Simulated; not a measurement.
**What other settings do to the phonons of InTe2 (built on the sites of a database entry of BiO2)**

Wanted: the effect of changed and faulty phonon settings on InTe2 (built on the sites of a database entry of BiO2).

Main program and level: unnamed code; DFT PBE+D3(BJ), scalar-relativistic, plane waves, PAW.

The structure was built from a prototype and need not be the compound's stable phase.

## Step 1: The structure

It takes space group Fm-3m (No. 225, cubic). The conventional cell has a = 7.249 Å, b = 7.249 Å, c = 7.249 Å, α = 90.00°, β = 90.00°, γ = 90.00°. In has 8 Te at 3.14 Å nearest. Nearest to Te lie 4 In at 3.14 Å. Farther neighbours and most contacts between anions are not listed.

## Step 2: Modes at Γ

The cell comes from relaxations at this level that are not shown. The zone centre comes first: it holds the modes that light can see, as far as symmetry allows. No field response is asked, since the mesh shows no gap.

Input file input.yaml:

```yaml
crystal:
  lattice:
    - [0.0, 3.6246535423, 3.6246535423]
    - [3.6246535423, 0.0, 3.6246535423]
    - [3.6246535423, 3.6246535423, 0.0]
  atoms:
    - { symbol: In, position: [0.0, 0.0, 0.0] }
    - { symbol: Te, position: [0.75, 0.75, 0.75] }
    - { symbol: Te, position: [0.25, 0.25, 0.25] }
kpoints:
  mp_grid: { grid: [12, 12, 12] }
hamiltonian:
  xc: pbe
  dispersion: d3bj
scf:
  occupations: { method: methfessel_paxton, width: 0.2 }
output:
  eigenvalues: true
phonons:
  method: dfpt
```

On the command line:

```bash
> dft run input.yaml --threads 8 --pin off --max-ram 14336MiB --backend cpu --events-out ev --progress --plain --runs-dir out
```

Numbers of over 12 decimals in the logs are rounded to 6 here.

The program printed:

```text
zone centre: on kpoints.mp_grid the ground state, and the responses unless they are solved on pairs of k-points, stand on 163 of the mesh's 1728 k-points, reduced under 8 symmetry operations, with k and −k counted as one. Each operation leaves every solved displacement unchanged or reverses it
Engine: dft, x86_64-unknown-linux-gnu
Pseudopotentials: kind: paw
Pseudopotential: In, paw, valence charge 13, recommended cutoff 420 eV (normal), In.paw
Pseudopotential: Te, paw, valence charge 16, recommended cutoff 420 eV (normal), Te.paw
Functional definition: PBE
  parameter kappa = 0.804
  parameter beta = 0.066725
  exchange = pbe_x(kappa = kappa, mu = beta*pi^2/3)
  correlation = pbe_c(beta = beta)
Crystal: 3 atoms, lattice volume = 95.242 Å³
Basis set: ecut = 420 eV, 1837 PW (Γ), exchange–correlation on 72×72×72 points (8 copies of the dense FFT grid, shifted against one another)
Bands: 27, of which v1, the nominal top of the filled ones, is band 23 counted from 1 (22 counted from 0)
Symmetry: 48 space group operations
k-points: 163 of 1728 (irreducible under 8 space group operations, time reversal used)
Non-local potential: In, projectors of the file, l = 0: 2, l = 1: 2, l = 2: 2, l = 3: 2
Non-local potential: Te, projectors of the file, l = 0: 2, l = 1: 2, l = 2: 2, l = 3: 2
PAW form: soft (Blöchl's): semilocal exchange-correlation on the pseudo side does not see the compensation charge
PAW one-centre angular grid: In, 590 points (default); XC on 64 Gauss nodes
PAW one-centre angular grid: Te, 590 points (default); XC on 64 Gauss nodes
Initial density: superposition of atomic densities (neutral atoms: chi_scale 0, normalization atom), corrected by the library's trained network
Initial wavefunctions: pseudopotential atomic-orbital guess
Functional: x = pbe(κ = 0.804, μ = 0.219515), c = pbe(β = 0.066725)
SCF iter   1: F=—  HF=-19558.434353 eV  |F-HF|=—  |Δ(HF+E_count)|=         —  Δρ=2.28e-3  dr2=1.13e-2  ethr=1.77e-3  ⟨swp⟩=5.9  Hψ=18504  notcnv=0
preconditioner: auto → LDOS  [metal: Δε(μ)=0.024 eV  Ē_g=11.744 eV  σ=0.200 eV  W_gap=0.10  n_scr=14 (ndim 8)  ℏωp=19.0 eV  f_vac=0.062  D(μ)=3.04/eV (n_scr^D=14)  β→1.0]
SCF iter   2: F=—  HF=-19558.431155 eV  |F-HF|=—  |Δ(HF+E_count)|=   3.20e-3  S|Δr|=    0.00e0  Δρ=9.83e-4  dr2=1.37e-3  ethr=2.51e-5  ⟨swp⟩=2.0  Hψ=7797  notcnv=0
SCF iter   3: F=—  HF=-19558.431129 eV  |F-HF|=—  |Δ(HF+E_count)|=   2.61e-5  S|Δr|=    0.00e0  Δρ=9.56e-4  dr2=5.98e-4  ethr=3.05e-6  ⟨swp⟩=2.0  Hψ=8084  notcnv=0
SCF iter   4: F=—  HF=-19558.430833 eV  |F-HF|=—  |Δ(HF+E_count)|=   2.96e-4  S|Δr|=    0.00e0  Δρ=9.41e-5  dr2=9.42e-6  ethr=1.33e-6  ⟨swp⟩=3.0  Hψ=8641  notcnv=0
SCF iter   5: F=—  HF=-19558.430833 eV  |F-HF|=—  |Δ(HF+E_count)|=   5.12e-7  S|Δr|=    0.00e0  Δρ=2.93e-5  dr2=1.14e-6  ethr=2.09e-8  ⟨swp⟩=2.0  Hψ=8152  notcnv=0
SCF iter   6: F=—  HF=-19558.430834 eV  |F-HF|=—  |Δ(HF+E_count)|=   5.59e-7  S|Δr|=    0.00e0  Δρ=1.01e-5  dr2=1.02e-7  ethr=2.53e-9  ⟨swp⟩=2.1  Hψ=6956  notcnv=0
SCF iter   7: F=—  HF=-19558.430834 eV  |F-HF|=—  |Δ(HF+E_count)|=   4.29e-9  S|Δr|=    0.00e0  Δρ=2.83e-6  dr2=6.55e-9  ethr=2.27e-10  ⟨swp⟩=2.0  Hψ=6452  notcnv=0
SCF iter   8: F=—  HF=-19558.430834 eV  |F-HF|=—  |Δ(HF+E_count)|=   1.89e-9  S|Δr|=    0.00e0  Δρ=5.89e-7  dr2=2.97e-10  ethr=1.46e-11  ⟨swp⟩=2.0  Hψ=6375  notcnv=0
SCF iter   9: F=-19558.430834 eV  HF=-19558.430834 eV  |F-HF|=3.64e-12  |Δ(HF+E_count)|=  9.46e-11  S|Δr|=    0.00e0  Δρ=3.28e-8  dr2=9.08e-13  ethr=1.00e-12  ⟨swp⟩=5.2  Hψ=23666  notcnv=0
SCF 1 converged in 9 iterations: F = -19558.430834 eV  dr2 = 9.08e-13
  greatest PAW one-centre occupation: 0.998 electrons in one spin orbital (limit 2), on the Te atom at site 2 (counted from 0), in its partial waves of l = 2
DFPT response loops at Γ: preconditioner auto → Kerker (q_TF=auto, 2.408 Å⁻¹) (partly filled bands, converged f_vac=0.066); β = 1.00, the filter's whole step (`scf.mixing.beta` (0.50) is not read by the response loops under this deck's `scf.mixing.preconditioner`; to damp them name `kerker` or `kerker_dos`, under which they read `scf.mixing.beta`, and type it under 1.00, their step now; both keys bind the ground state too); Broyden in place of MSR1
SCF converged after 9 iterations
Stability not checked: this state was not tested for a lower state beside it, because cold or Methfessel-Paxton smearing, or corrected tetrahedra, fill the levels in a way that the test cannot read (fill_not_monotonic; see scf.lower_state_search)
Free energy (F): -19558.430834 eV
Harris-Foulkes:  -19558.430834 eV  (|F-HF|=3.64e-12)
Internal energy: -19558.429184 eV  (E = F + TS)
E sigma→0 (E₀):  -19558.430421 eV
Entropy (-TS):   -0.001650 eV (-0.550 meV/atom)
Fermi energy:    8.902955 eV
--- Per-component energies (eV) ---
  E_band       = -560.545473
  E_kinetic    = 602.823090
  E_local      = -3752.254982  (includes V_loc(G=0)·N_el)
  E_nonlocal   = -253.436381
  E_hartree    = 2105.277051
  E_xc         = -463.464231
  E_vxc        = -306.868355  (∫ρ·V_xc dr)
  E_paw        = -13478.439271  (= ΣΔE_a)
  E_vpaw       = -1061.362544  (= ΣTr[D̂ρ^β])
  E_aug_tail   = -0.000357  (compensation charges beyond the density's cutoff)
  E_ewald      = -4317.769032
  E_disp       = -1.165070  (pairwise vdW)
  E_smearing   = -0.001650  (= −TS)
  E_closure    = -0.000000  (closes the sum)
  Σ components = -19558.430834   (vs F -19558.430834, Δ=0.00e0)
--- Band table (eV; the first three rows and the last of 163) ---
  k-point 0: bands = [... 19 lower, 6.1193, 6.7689, 7.8458, 7.8458, 7.8458, 10.8389, 10.8389, 10.8389]
  k-point 1: bands = [... 19 lower, 6.1009, 6.4431, 7.7893, 7.7893, 8.4478, 10.8991, 10.9108, 10.9108]
  k-point 2: bands = [... 19 lower, 6.0577, 6.3695, 7.6280, 7.6280, 9.2466, 11.1505, 11.1505, 11.2609]
  k-point 162: bands = [... 19 lower, 6.4200, 6.4200, 9.0157, 9.7319, 9.7320, 11.9101, 13.7801, 13.7801]
--- Phonons (Γ-DFPT): 2 representative perturbations + reference, on 163 of 1728 k-points (Σ response iterations 6) ---
  k mesh reduced under 8 symmetry operations, with k and −k counted as one. Each operation leaves every solved displacement unchanged or reverses it
  ASR residual: 2.646e-5 → 0.000e0 eV/Å²; symmetrization residual: 4.936e-5 eV/Å²
  pairwise dispersion correction: d3bj (s6 = 1.0, s8 = 0.7875, a1 = 0.4289, a2_bohr = 4.4407), with the weights of each atom's references fixed at the reference crystal's, and the forces and stress that the weights' published response gives there kept as a pressure on the atom's counted neighbours (hamiltonian.dispersion)
  ASR residual per site (eV/Å²): 2.65e-5 2.12e-5 2.12e-5
  Γ frequencies (cm⁻¹): 0.00 0.00 0.00 38.93 38.93 38.93 88.92 88.92 88.92
  non-analytic LO–TO correction: not included (Born effective charges unavailable; polar crystals: no LO–TO splitting at Γ)
```

Run time: 13 s. Hardware: 8 threads of Intel Xeon Platinum 8488C (Sapphire Rapids), shared host; peak memory 1.7 GiB.

In the SCF lines HF is the Harris–Foulkes energy and dr2 the Hartree energy of the density residual, in eV; the loop may stop once dr2 is under the threshold and the program's other checks hold. Hψ counts applications of the Hamiltonian.

This step gave:

```yaml
volume_per_atom: 31.75 Å³
gap_on_the_k_mesh: 0 eV
sum_rule_residual_before_enforcement: 2.65e-5 eV/Å²
point_group: m-3m
highest_optical_mode_at_the_zone_centre_no_lo_to_term: 88.92 cm⁻¹
lowest_optical_zone_centre_mode: 38.93 cm⁻¹
```

Patterns of degenerate modes are one choice out of their space. The modes at Γ (shares of kinetic energy by element, %):

```csv
mode,frequency (cm⁻¹),symmetry,In %,Te %
1,0.0,acoustic,31,69
2,0.0,acoustic,31,69
3,0.0,acoustic,31,69
4,38.9,T2g,0,100
5,38.9,T2g,0,100
6,38.9,T2g,0,100
7,88.9,T1u,69,31
8,88.9,T1u,69,31
9,88.9,T1u,69,31
```

Displacements in mode 6 (38.9 cm⁻¹), the largest set to 1:
```
In1  0.00  0.00  0.00
Te2  0.00  0.28  1.00
Te3  0.00 -0.28 -1.00
```

Displacements in mode 8 (88.9 cm⁻¹), the largest set to 1:
```
In1  0.00  0.00  1.00
Te2  0.00  0.00 -0.45
Te3  0.00  0.00 -0.45
```

Before it was imposed, the acoustic sum rule was missed by 2.6e-5 eV/Å². Small misses are needed for a sound result but don't prove that mesh and cutoff are converged. The lowest optical mode is real, 38.9 cm⁻¹.

## Step 3: The dispersion

Stability and thermal properties need the whole zone. Linear response on a 4×4×4 q mesh gives force constants as far as a supercell of that size would.

input.yaml, as its differences from that of step 2:

```diff
@@ -20 +20,8 @@
   method: dfpt
+  qmesh: [4, 4, 4]
+  temperatures: { t_max: 1000, t_step: 50 }
+  qpath:
+    path:
+      - [[0.0, 0.0, 0.0], [0.5, 0.0, 0.5], [0.625, 0.25, 0.625]]
+      - [[0.375, 0.375, 0.75], [0.0, 0.0, 0.0], [0.5, 0.5, 0.5], [0.5, 0.25, 0.75], [0.5, 0.0, 0.5]]
+    npoints: 10
```

The program printed:

```text
[...]
Crystal: 3 atoms, lattice volume = 95.242 Å³
Basis set: ecut = 420 eV, 1837 PW (Γ), exchange–correlation on 72×72×72 points (8 copies of the dense FFT grid, shifted against one another)
Bands: 27, of which v1, the nominal top of the filled ones, is band 23 counted from 1 (22 counted from 0)
Symmetry: 48 space group operations
k-points: 72 of 1728
[...]
SCF iter   1: F=—  HF=-19558.434355 eV  |F-HF|=—  |Δ(HF+E_count)|=         —  Δρ=2.27e-3  dr2=1.13e-2  ethr=1.77e-3  ⟨swp⟩=5.9  Hψ=8157  notcnv=0
[...]
SCF iter   9: F=-19558.430834 eV  HF=-19558.430834 eV  |F-HF|=3.64e-12  |Δ(HF+E_count)|=  9.82e-11  S|Δr|=    0.00e0  Δρ=3.37e-8  dr2=9.62e-13  ethr=1.00e-12  ⟨swp⟩=5.2  Hψ=10462  notcnv=0
SCF 1 converged in 9 iterations: F = -19558.430834 eV  dr2 = 9.62e-13
[...]
phonons: the bands overlap, so this run is a metal and interpolates without the dipole-dipole term. If the crystal is really an insulator or semiconductor, its LO-TO splitting is missing
NSCF: frozen V_eff on 72 k-points
[...]
DFPT response loops at q = (0, 0, 0) (fractional): preconditioner auto → Kerker (q_TF=auto, 2.408 Å⁻¹) (partly filled bands, converged f_vac=0.066); β = 1.00, the filter's whole step (`scf.mixing.beta` (0.50) is not read by the response loops under this deck's `scf.mixing.preconditioner`; to damp them name `kerker` or `kerker_dos`, under which they read `scf.mixing.beta`, and type it under 1.00, their step now; both keys bind the ground state too); Broyden in place of MSR1
[...]
SCF converged after 9 iterations
[...]
Free energy (F): -19558.430834 eV
[...]
Internal energy: -19558.429184 eV  (E = F + TS)
E sigma→0 (E₀):  -19558.430421 eV
Entropy (-TS):   -0.001650 eV (-0.550 meV/atom)
Fermi energy:    8.902955 eV
[...]
--- Band table (eV; the first three rows and the last of 72) ---
  k-point 0: bands = [... 19 lower, 6.1193, 6.7689, 7.8458, 7.8458, 7.8458, 10.8389, 10.8389, 10.8389]
  k-point 1: bands = [... 19 lower, 6.1009, 6.4431, 7.7893, 7.7893, 8.4478, 10.8991, 10.9108, 10.9108]
  k-point 2: bands = [... 19 lower, 6.0577, 6.3695, 7.6280, 7.6280, 9.2466, 11.1505, 11.1505, 11.2609]
  k-point 71: bands = [... 19 lower, 6.4200, 6.4200, 9.0157, 9.7319, 9.7320, 11.9101, 13.7801, 13.7801]
--- Phonons (Γ-DFPT): 2 representative perturbations + reference (Σ response iterations 6) ---
  ASR residual: 2.623e-5 → 0.000e0 eV/Å²; symmetrization residual: 4.963e-5 eV/Å²
[...]
ASR residual per site (eV/Å²): 2.62e-5 2.17e-5 2.17e-5
  Γ frequencies (cm⁻¹): 0.00 0.00 0.00 38.93 38.93 38.93 88.92 88.92 88.92
--- Phonons (arbitrary-q DFPT): 8 irreducible q on the 4×4×4 mesh ---
  q = [0.0000, 0.0000, 0.0000] (star 1, of the zone-centre solve; hermiticity 4.31e-5, symmetrization 8.89e-12): -0.00 -0.00 -0.00 38.93 38.93 38.93 88.92 88.92 88.92
  q = [0.0000, 0.0000, 0.2500] (star 8, 2 solved perturbations on 936 of 1728 k-point pairs; hermiticity 2.22e-5, symmetrization 1.31e-11): -38.20 -38.20 -28.92 31.03 49.92 49.92 84.12 87.66 87.66
[...]
q = [0.0000, 0.2500, 0.2500] (star 6, 4 solved perturbations in 1608 linear systems a pass and spin channel, the states on 510 of 1728 k-point pairs; hermiticity 2.50e-5, symmetrization 6.90e-13): -68.61 -26.62 -26.62 14.57 47.78 47.78 77.91 97.75 97.75
[...]
sum rule: each row above includes the acoustic sum rule's correction from the zone centre's row sums; it moved no ω² by more than (0.25 cm⁻¹)²
  mesh force constants: q→R imaginary residual 8.84e-18; ASR residual 2.623e-5 → 0.000e0 eV/Å²; symmetrization residual 1.776e-15 eV/Å²
  interpolated dispersion: 62 rows × 9 modes
  density of states and harmonic sums: on the 16×16×16 q-mesh, interpolated from the force constants of a 4×4×4 supercell (no non-analytic term)
  largest difference from the sums on the solved wave vectors: F 2.76e-2 eV, S 3.41e-5 and C_V 6.48e-6 eV/K
  zero-point energy: 0.021324 eV/cell   skipped modes (ω ≤ 0): 592, of them read as no rigid motion or as one in doubt: 589 (4.205e0 modes/cell left out, lowest -89.68 cm⁻¹)   left out of the sums: 4.67e-1 of the cell's modes: C_V's classical limit lies that fraction below 3 k_B per atom; for a crystal, a wire or a layer, F and S can be off by more, and a phonons.interpolated_qmesh denser along its periods is the remedy for the sampling
```

It took 6.9 min on 8 threads; peak memory 8.1 GiB; 51 min of CPU time.

This step gave:

| Property | Result |
| --- | --- |
| sum-rule residual before enforcement | 2.62e-5 eV/Å² |
| lowest frequency on the path | -89.70 cm⁻¹ |
| highest frequency on the path or at a solved wavevector | 103.2 cm⁻¹ |
| lowest mode on the q mesh (acoustic modes at Γ apart) | -89.16 cm⁻¹ |

Frequencies (cm⁻¹) solved at each irreducible wavevector; negative means imaginary. Frequencies by wavevector, by row:

```csv
q in reciprocal lattice units,star,mode 1,mode 2,mode 3,mode 4,mode 5,mode 6,mode 7,mode 8,mode 9
0 0 0,1,0,0,0,38.9,38.9,38.9,88.9,88.9,88.9
0 0 0.25,8,-38.2,-38.2,-28.9,31,49.9,49.9,84.1,87.7,87.7
0 0 -0.5,4,-64.5,-41.6,-41.6,-36.4,42,42,88,88,89.5
0 0.25 0.25,6,-68.6,-26.6,-26.6,14.6,47.8,47.8,77.9,97.8,97.8
0 0.25 -0.5,24,-83,-56.3,-48.7,-18.3,-14.8,44.3,85.1,95.9,98.3
0 0.25 -0.25,12,-53.5,-48.1,-44.5,-37.9,20.7,40.2,86.2,89.7,94.3
0 -0.5 -0.5,3,-89.2,-62,-62,-31.3,-31.3,60.5,75.3,103.1,103.1
0.25 -0.5 -0.25,6,-81.7,-70,-51.8,-51.8,-32.6,57.9,85.8,85.8,103.2
```

Symmetry leaves 8 wavevectors to solve. The lowest mode among them, the acoustic zeros apart, lies at q = (0, -0.5, -0.5) and is imaginary, 89.2i cm⁻¹, so the energy falls along it.

(Continued in part 2 of 2.)

[Logs are printed without paths, hosts, clocks, repeated set-up lines and the standing remarks that a program may print on its own settings, such as how far it seeks lower states.]

[Hosts, paths, dates, database ids (printed as entryN), source tags and the programs' standing remarks are cut or masked in the printed files.]
